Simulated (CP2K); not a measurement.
# Near-edge X-ray absorption of nitrate by TDDFT, part 3 of 3

Aim: the absorption lines of gas-phase nitrate (N K and O K edges), atom by atom, and how they depend on functional, basis and the core-level correction.

CP2K 2026.2; core excitations of nitrate by linear-response TDDFT with core-valence separation.

So far. Step 8 (Another functional, O K edge): Against PBEh(45%) in aug-cc-pVTZ, the leading lines move by -8.22 eV (O1, to 519.08) and -8.21 eV (O3, to 519.04); the strength of O1's goes from 0.0280 to 0.0214. The next line of O1 over the strength cut lies 2.58 eV higher, against 3.76. Step 9 (Another basis, N K edge): Against PBEh(45%) in aug-cc-pVTZ, the leading line moves by -0.32 eV, to 399.06 eV. The next line of N2 over the strength cut lies 9.72 eV higher, against 6.40.

**10. GW2X on another functional, O K edge**

Level of this step: core excitations by linear-response TDDFT with core-valence separation, all-electron GAPW, PBE0, GW2X correction of the core level (CP2K).

Changed: functional from PBEh(45%) to PBE0 and GW2X switched on. The orbitals of the earlier run with this functional and basis are copied in, so most of the SCF is skipped.

run.inp

```
&GLOBAL
  PROJECT mol
  RUN_TYPE ENERGY
  PRINT_LEVEL LOW
  PREFERRED_DIAG_LIBRARY SCALAPACK
&END GLOBAL
&FORCE_EVAL
  &DFT
    BASIS_SET_FILE_NAME EMSL_BASIS_SETS
    POTENTIAL_FILE_NAME POTENTIAL
    AUTO_BASIS RI_XAS MEDIUM
    CHARGE -1
    &MGRID
      CUTOFF 300
      REL_CUTOFF 50
      NGRIDS 5
    &END MGRID
    &QS
      METHOD GAPW
    &END QS
    &POISSON
      PERIODIC NONE
      PSOLVER WAVELET
    &END POISSON
    &SCF
      SCF_GUESS RESTART
      EPS_SCF 1.0E-07
      MAX_SCF 60
    &END SCF
    &XC
      &XC_FUNCTIONAL
        &HYB_GGA_XC_PBEH
        &END HYB_GGA_XC_PBEH
      &END XC_FUNCTIONAL
      &HF
        FRACTION 0.25
        &MEMORY
          MAX_MEMORY 3000
        &END MEMORY
      &END HF
    &END XC
    &XAS_TDP
      &DONOR_STATES
        DEFINE_EXCITED BY_INDEX
        ATOM_LIST 1 3
        STATE_TYPES 1s 1s
        N_SEARCH 4
        LOCALIZE
      &END DONOR_STATES
      TAMM_DANCOFF T
      N_EXCITED 30
      GRID O 150 200
      &KERNEL
        RI_REGION 3
        &XC_FUNCTIONAL
          &HYB_GGA_XC_PBEH
          &END HYB_GGA_XC_PBEH
        &END XC_FUNCTIONAL
        &EXACT_EXCHANGE
          FRACTION 0.25
        &END EXACT_EXCHANGE
      &END KERNEL
      &GW2X
      &END GW2X
    &END XAS_TDP
    &LOCALIZE
    &END LOCALIZE
  &END DFT
  &SUBSYS
    &CELL
      ABC 11 11 11
      PERIODIC NONE
    &END CELL
    &TOPOLOGY
      &CENTER_COORDINATES
      &END CENTER_COORDINATES
    &END TOPOLOGY
    &COORD
      O     1.134245   -0.586490   -0.092093
      N     0.001621   -0.002651    0.000100
      O    -0.060144    1.271342    0.000112
      O    -1.075722   -0.682201    0.091881
    &END COORD
    &KIND O
      BASIS_SET aug-cc-pVTZ
      POTENTIAL ALL
    &END KIND
    &KIND N
      BASIS_SET aug-cc-pVTZ
      POTENTIAL ALL
    &END KIND
  &END SUBSYS
&END FORCE_EVAL
```

Started as:

```console
$ OMP_NUM_THREADS=2 cp2k.psmp -i run.inp -o run.out
```

Numbers of over 12 decimals in the logs are rounded to 6 here.

Log:

```text
 [... SCF ...]
 Total energy:                                              -280.185970
 [...]
  # Start of calculations for donor state of type 1s for atom   1 of kind O
    The following localized MO(s) have been associated with the donor state(s)
    based on the overlap with the components of a minimal STO basis:
                                             Spin   MO index     overlap(sum)
                                                1          1          0.99912
[...]
4                        0.003209
      Final GW2X shift for this donor MO (eV):  12.448246
    Calculations done:
    First singlet XAS excitation energy (eV):                531.484885
    Ionization potentials for XPS (GW2X):                    529.679930
  !===========================================================================!
  !     End of TDDFPT driven X-rays absorption spectroscopy calculations      !
  !===========================================================================!
 ENERGY| Total FORCE_EVAL ( QS ) energy [hartree]           -278.996297
```

The job ended after 21 s (2 threads of Arm Neoverse V2, shared host; peak memory 2.2 GiB).

The closing ENERGY line (-278.996 Ha) differs from the SCF total energy (-280.186 Ha); it is printed after the GW2X step and isn't used here.

Against PBEh(45%) in aug-cc-pVTZ, the leading lines move by +4.22 eV (O1, to 531.52) and +4.24 eV (O3, to 531.49). The next line of O1 over the strength cut lies 2.58 eV higher, against 3.76.

```csv
atom,GW2X shift (eV),core ionisation energy (eV),leading line (eV),term value (eV)
O1,12.44,529.71,531.52,-1.81
O3,12.45,529.68,531.49,-1.81
```

**11. Another basis, N K edge**

Changed: basis from aug-cc-pVTZ to pc-2.

run.inp

```
&GLOBAL
  PROJECT mol
  RUN_TYPE ENERGY
  PRINT_LEVEL LOW
  PREFERRED_DIAG_LIBRARY SCALAPACK
&END GLOBAL
&FORCE_EVAL
  &DFT
    BASIS_SET_FILE_NAME EMSL_BASIS_SETS
    POTENTIAL_FILE_NAME POTENTIAL
    AUTO_BASIS RI_XAS MEDIUM
    CHARGE -1
    &MGRID
      CUTOFF 300
      REL_CUTOFF 50
      NGRIDS 5
    &END MGRID
    &QS
      METHOD GAPW
    &END QS
    &POISSON
      PERIODIC NONE
      PSOLVER WAVELET
    &END POISSON
    &SCF
      SCF_GUESS ATOMIC
      EPS_SCF 1.0E-07
      MAX_SCF 60
    &END SCF
    &XC
      &XC_FUNCTIONAL
        &HYB_GGA_XC_PBEH
          _BETA 0.45
        &END HYB_GGA_XC_PBEH
      &END XC_FUNCTIONAL
      &HF
        FRACTION 0.45
        &MEMORY
          MAX_MEMORY 3000
        &END MEMORY
      &END HF
    &END XC
    &XAS_TDP
      &DONOR_STATES
        DEFINE_EXCITED BY_INDEX
        ATOM_LIST 2
        STATE_TYPES 1s
        N_SEARCH 4
        LOCALIZE
      &END DONOR_STATES
      TAMM_DANCOFF T
      N_EXCITED 30
      GRID N 150 200
      &KERNEL
        RI_REGION 3
        &XC_FUNCTIONAL
          &HYB_GGA_XC_PBEH
            _BETA 0.45
          &END HYB_GGA_XC_PBEH
        &END XC_FUNCTIONAL
        &EXACT_EXCHANGE
          FRACTION 0.45
        &END EXACT_EXCHANGE
      &END KERNEL
    &END XAS_TDP
    &LOCALIZE
    &END LOCALIZE
  &END DFT
  &SUBSYS
    &CELL
      ABC 11 11 11
      PERIODIC NONE
    &END CELL
    &TOPOLOGY
      &CENTER_COORDINATES
      &END CENTER_COORDINATES
    &END TOPOLOGY
    &COORD
      O     1.134245   -0.586490   -0.092093
      N     0.001621   -0.002651    0.000100
      O    -0.060144    1.271342    0.000112
      O    -1.075722   -0.682201    0.091881
    &END COORD
    &KIND O
      BASIS_SET pc-2
      POTENTIAL ALL
    &END KIND
    &KIND N
      BASIS_SET pc-2
      POTENTIAL ALL
    &END KIND
  &END SUBSYS
&END FORCE_EVAL
```

Log:

```text
 [... SCF ...]
 Total energy:                                              -280.170038
 [...]
  # Start of calculations for donor state of type 1s for atom   2 of kind N
    The following localized MO(s) have been associated with the donor state(s)
    based on the overlap with the components of a minimal STO basis:
                                             Spin   MO index     overlap(sum)
                                                1          4          0.99879
    The next best overlap for spin 1 is 0.00000 for MO with index    1
    Mulliken population analysis retricted to the associated MO(s) yields:
                                                  Spin  MO index     charge
                                                     1         4      0.999
    Calculations done:
    First singlet XAS excitation energy (eV):                399.302768
  !===========================================================================!
  !     End of TDDFPT driven X-rays absorption spectroscopy calculations      !
  !===========================================================================!
 ENERGY| Total FORCE_EVAL ( QS ) energy [hartree]           -280.170038
```

Wall time 20 s (2 threads); peak memory 1.2 GiB.

Against PBEh(45%) in aug-cc-pVTZ, the leading line moves by -0.08 eV, to 399.30 eV. The next line of N2 over the strength cut lies 9.21 eV higher, against 6.40.

```csv
atom,energy (eV),states,"strength, one atom"
N2 (bonded to 3 O),399.30,1,0.0793
,408.51,1,0.0778
,408.57,1,0.0775
,411.71,1,0.0054
```

**12. The N K edge level by level**

```csv
level,exact exchange (%),N2 (eV)
PBEh(45%),45,399.38
PBEh(60%),60,403.66
PBEh(45%) + GW2X,45,403.29
```

Leading lines.

**13. The O K edge level by level**

```csv
level,exact exchange (%),O1 (eV),O3 (eV)
PBE0,25,519.08,519.04
PBEh(45%),45,527.30,527.25
PBE0 + GW2X,25,531.52,531.49
PBEh(45%) + GW2X,45,530.12,530.08
```

Leading lines.

**14. Outcome**

| Item | Value |
| --- | --- |
| N 1s ionisation energy, PBEh(45%) + GW2X | N2 405.78 eV |
| O 1s ionisation energy, PBEh(45%) + GW2X | O1 530.07 and O3 530.04 eV |
| N K edge, leading lines, PBEh(45%) + GW2X | N2 403.29 eV |
| O K edge, leading lines, PBEh(45%) + GW2X | O1 530.12 eV and O3 530.08 eV |

At the N K edge the leading line of N2 moves from 399.4 eV (PBEh(45%)) to 403.7 eV (PBEh(60%)); with GW2X it lies at 403.3 eV (PBEh(45%)). With GW2X the ionisation energy of O1 follows the functional less (529.71 and 530.07 eV) than the term value does (-1.81 and -0.05 eV). At the O K edge the leading line of O1 moves from 519.1 eV (PBE0) to 527.3 eV (PBEh(45%)); with GW2X it lies at 531.5 eV (PBE0) and 530.1 eV (PBEh(45%)). At PBEh(45%) + GW2X the leading lines run from O3 (bonded to N) to O1 (bonded to N) over 0.04 eV. Lines are vertical, at one geometry, with no vibrational structure. GW2X ionisation energies and lines can be off by 1 to 2 eV either way, and a good line position may hide errors that cancel. These values hold no scalar relativity, about 0.2 eV for N 1s. Rydberg lines, and the discretised continuum above threshold, depend on the basis and the box. The ion (charge -1) is isolated, with no counter-ion or solvent. In an isolated anion many lines lie above the ionisation threshold and are held only by the finite basis.

[Banner, clock and machine lines of the logs are left out without a mark of their own.]

[Logs are printed without paths, hosts, clocks, repeated set-up lines and the standing remarks that a program may print on its own settings, such as how far it seeks lower states.]

[Hosts, paths, dates, database ids (printed as entryN), source tags and the programs' standing remarks are cut or masked in the printed files.]
